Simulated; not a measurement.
# NiS2 monolayer (2H): phonon inputs changed, part 2 of 2

Aim: a phonon run on NiS2 monolayer (2H) at the usual settings, then tests of other inputs against it.

DFT PBE, scalar-relativistic, plane waves, PAW.

So far, highest frequency on the path or at a solved wavevector (cm⁻¹): step 3 (response at finite wavevector) 434.

### Step 5. Test: a typed displacement of 0.0005 Å

The change under test: a typed displacement of 0.0005 Å. A short step drowns in force noise and a long one picks up anharmonic terms. Against the base run the input also has finite displacements, to which this key belongs, in place of linear response, in a 2×2×1 supercell.

Contents of input.yaml:

```yaml
crystal:
  lattice:
    - [3.5342272788, 0.0, 0.0]
    - [-1.7671136394, 3.0607306062, 0.0]
    - [0.0, 0.0, 30.0]
  atoms:
    - { symbol: Ni, position: [0.3333333333, 0.6666666667, 0.3333333333] }
    - { symbol: S, position: [0.6666666667, 0.3333333333, 0.3687095023] }
    - { symbol: S, position: [0.6666666667, 0.3333333333, 0.2979571644] }
  periodic: [true, true, false]
kpoints:
  mp_grid: { grid: [18, 18, 1] }
hamiltonian:
  xc: pbe
scf:
  occupations: { method: methfessel_paxton, width: 0.2 }
output:
  eigenvalues: true
phonons:
  method: fd
  supercell: [2, 2, 1]
  temperatures: { t_max: 1000, t_step: 50 }
  qpath:
    path:
      - [0.0, 0.0, 0.0]
      - [0.5, 0.0, 0.0]
      - [0.33333333, 0.33333333, 0.0]
      - [0.0, 0.0, 0.0]
    npoints: 10
  amplitude: 0.0005
```

Command:

```sh
dft run input.yaml --threads 4 --pin off --max-ram 14336MiB --backend cpu --events-out ev --progress --plain --runs-dir out
```

Numbers of over 12 decimals in the logs are rounded to 6 here.

What it wrote:

```text
[...]
Crystal: 12 atoms, lattice volume = 1298.078 Å³
Basis set: ecut = 420 eV, 25403 PW (Γ), exchange–correlation on 96×96×432 points (8 copies of the dense FFT grid, shifted against one another)
Bands: 76, of which v1, the nominal top of the filled ones, is band 60 counted from 1 (59 counted from 0)
Symmetry: 48 space group operations
k-points: 12 of 81 (time reversal used)
[...]
SCF iter   1: F=—  HF=-30576.085686 eV  |F-HF|=—  |Δ(HF+E_count)|=         —  Δρ=1.29e-9  dr2=2.38e-14  ethr=1.00e-12  ⟨swp⟩=2.7  Hψ=2161  notcnv=0  defer=9
[...]
SCF iter   2: F=-30576.085686 eV  HF=-30576.085686 eV  |F-HF|=1.89e-10  |Δ(HF+E_count)|=  3.64e-11  S|Δr|=    0.00e0  Δρ=4.89e-9  dr2=2.01e-13  ethr=1.00e-12  ⟨swp⟩=14.4  Hψ=4655  notcnv=0
SCF 1 converged in 2 iterations: F = -30576.085686 eV  dr2 = 2.01e-13
[...]
Symmetry: 1 space group operations
k-points: 41 of 81 (time reversal used)
iter 1 solved again at ethr=9.35e-10 eV; its pass at ethr=3.10e-3 eV (dr2=1.12e-6 eV) is discarded
[...]
SCF iter   9: F=-30576.085686 eV  HF=-30576.085686 eV  |F-HF|=1.38e-10  |Δ(HF+E_count)|=  1.31e-10  S|Δr|=    0.00e0  Δρ=2.84e-9  dr2=9.91e-14  ethr=1.00e-12  ⟨swp⟩=6.0  Hψ=13209  notcnv=0
SCF 2 converged in 9 iterations: F = -30576.085686 eV  dr2 = 9.91e-14
[...]
Symmetry: 2 space group operations
k-points: 25 of 81 (time reversal used)
[...]
SCF iter   9: F=-30576.085685 eV  HF=-30576.085685 eV  |F-HF|=2.36e-10  |Δ(HF+E_count)|=  7.28e-12  S|Δr|=    0.00e0  Δρ=1.78e-9  dr2=3.92e-14  ethr=1.00e-12  ⟨swp⟩=6.8  Hψ=8792  notcnv=0
SCF 3 converged in 9 iterations: F = -30576.085685 eV  dr2 = 3.92e-14
[...]
SCF iter  10: F=-30576.085685 eV  HF=-30576.085685 eV  |F-HF|=6.91e-11  |Δ(HF+E_count)|=  1.67e-10  S|Δr|=    0.00e0  Δρ=6.94e-10  dr2=5.35e-15  ethr=1.00e-12  ⟨swp⟩=5.0  Hψ=9236  notcnv=0
SCF 4 converged in 10 iterations: F = -30576.085685 eV  dr2 = 5.35e-15
SCF converged after 2 iterations
[...]
Free energy (F): -30576.085686 eV
[...]
Internal energy: -30576.123201 eV  (E = F + TS)
E sigma→0 (E₀):  -30576.095065 eV
Entropy (-TS):   0.037515 eV (3.126 meV/atom)
Fermi energy:    -3.742285 eV
[...]
--- Forces (eV/Å), atoms counted from 1 ---
  atom   1  Ni     0.00000000    -0.00000000    -0.00000000
  atom   2  S      0.00000000    -0.00000000     0.00001789
  atom   3  S      0.00000000    -0.00000000    -0.00001789
  atom   4  Ni     0.00000000    -0.00000000    -0.00000000
  atom   5  S      0.00000000    -0.00000000     0.00001789
  atom   6  S      0.00000000    -0.00000000    -0.00001789
  atom   7  Ni     0.00000000    -0.00000000    -0.00000000
  atom   8  S      0.00000000    -0.00000000     0.00001789
  atom   9  S     -0.00000000    -0.00000000    -0.00001789
  atom  10  Ni     0.00000000    -0.00000000    -0.00000000
  atom  11  S      0.00000000    -0.00000000     0.00001789
  atom  12  S      0.00000000    -0.00000000    -0.00001789
  max |Σ_I F_I| component: 4.76e-16 eV/Å
--- Band table (eV; the first three rows and the last of 12) ---
  k-point 0: bands = [... 56 lower, -5.3513, -3.7664, -3.7664, -3.6286, -3.6286, -3.5642, -3.1654, -3.1654, ... 12 higher]
  k-point 1: bands = [... 56 lower, -5.2912, -3.9154, -3.8299, -3.7826, -3.6100, -3.4815, -3.2239, -3.2239, ... 12 higher]
  k-point 2: bands = [... 56 lower, -5.1894, -4.2355, -4.0875, -4.0032, -3.5587, -3.3653, -3.3653, -3.3480, ... 12 higher]
  k-point 11: bands = [... 56 lower, -5.1011, -4.8208, -4.8208, -4.8208, -3.7285, -3.5093, -3.5093, -3.5093, ... 12 higher]
  ° read free of the cell's end (the report's vacuum.weakly_bound_levels)
--- Phonons: 3 displaced members + reference (amplitude 0.0005 Å, Σ member SCF iterations 28) ---
  symmetry images taken by strict's conditions (phonons.symmetry_images: auto; settled by no image being taken that strict refuses)
  ASR residual: 6.652e-4 → 0.000e0 eV/Å²; symmetrization residual: 4.571e-5 eV/Å²
  largest component of a force at the reference: 1.8e-5 eV/Å
  ASR residual per site (eV/Å²): 6.65e-4 4.31e-5 4.31e-5
  Γ frequencies (cm⁻¹): 0.00 0.00 0.00 115.53 159.34 159.34 165.81 165.81 433.86
[...]
```

Elapsed: 3.5 min, on 4 threads of Arm Neoverse V2, shared host; peak memory 4.1 GiB.

Numbers from this step:

* atoms in the supercell: 12
* sum-rule residual before enforcement: 6.65e-4 eV/Å²
* highest frequency on the path or at a solved wavevector: 433.9 cm⁻¹
* mean frequency: 188.1 cm⁻¹
* zero-point energy per atom: 34.98 meV
* heat capacity at 300 K: 22.96 J/(mol atoms K)
* vibrational entropy at 300 K: 32.30 J/(mol atoms K)

Patterns of degenerate modes are one choice out of their space. The modes at Γ (shares of kinetic energy by element, %):

```csv
mode,frequency (cm⁻¹),symmetry,Ni %,S %
1,0.0,acoustic,48,52
2,0.0,acoustic,48,52
3,0.0,acoustic,48,52
4,115.5,A2'',52,48
5,159.3,E',52,48
6,159.3,E',52,48
7,165.8,E'',0,100
8,165.8,E'',0,100
9,433.9,A1',0,100
```

With finite displacements and a typed displacement of 0.0005 Å in place of linear response, the modes at Γ move by less than 0.1 cm⁻¹.

### Step 6. What came out

| Item | Value |
| --- | --- |
| highest optical mode at the zone centre (no LO-TO term), base | 434 cm⁻¹ |
| lowest optical zone-centre mode, base | 116 cm⁻¹ |
| highest optical mode at the zone centre (no LO-TO term), a typed displacement of 0.0005 Å | 434 cm⁻¹ |
| lowest optical zone-centre mode, a typed displacement of 0.0005 Å | 116 cm⁻¹ |

With three SCF iterations the run did not converge: too few SCF iterations. With finite displacements and a typed displacement of 0.0005 Å in place of linear response, the modes at Γ move by less than 0.1 cm⁻¹. With no gap, or one that is small against the smearing, the frequencies hang on the k mesh and the smearing, most of all near Kohn anomalies. The phonon runs are without spin polarisation, although Ni often carries a moment. In a sheet or slab the interpolated bending branch near Γ is rough, since the rotational sum rule isn't imposed. A phonon run warned that its eigensolver left some bands unconverged in a pass. The starting cell was built on a prototype and not taken from a measurement. These are harmonic frequencies at zero temperature: anharmonic shifts, linewidths and thermal expansion are left out.

[Logs are printed without paths, hosts, clocks, repeated set-up lines and the standing remarks that a program may print on its own settings, such as how far it seeks lower states.]

[Hosts, paths, dates, database ids (printed as entryN), source tags and the programs' standing remarks are cut or masked in the printed files.]
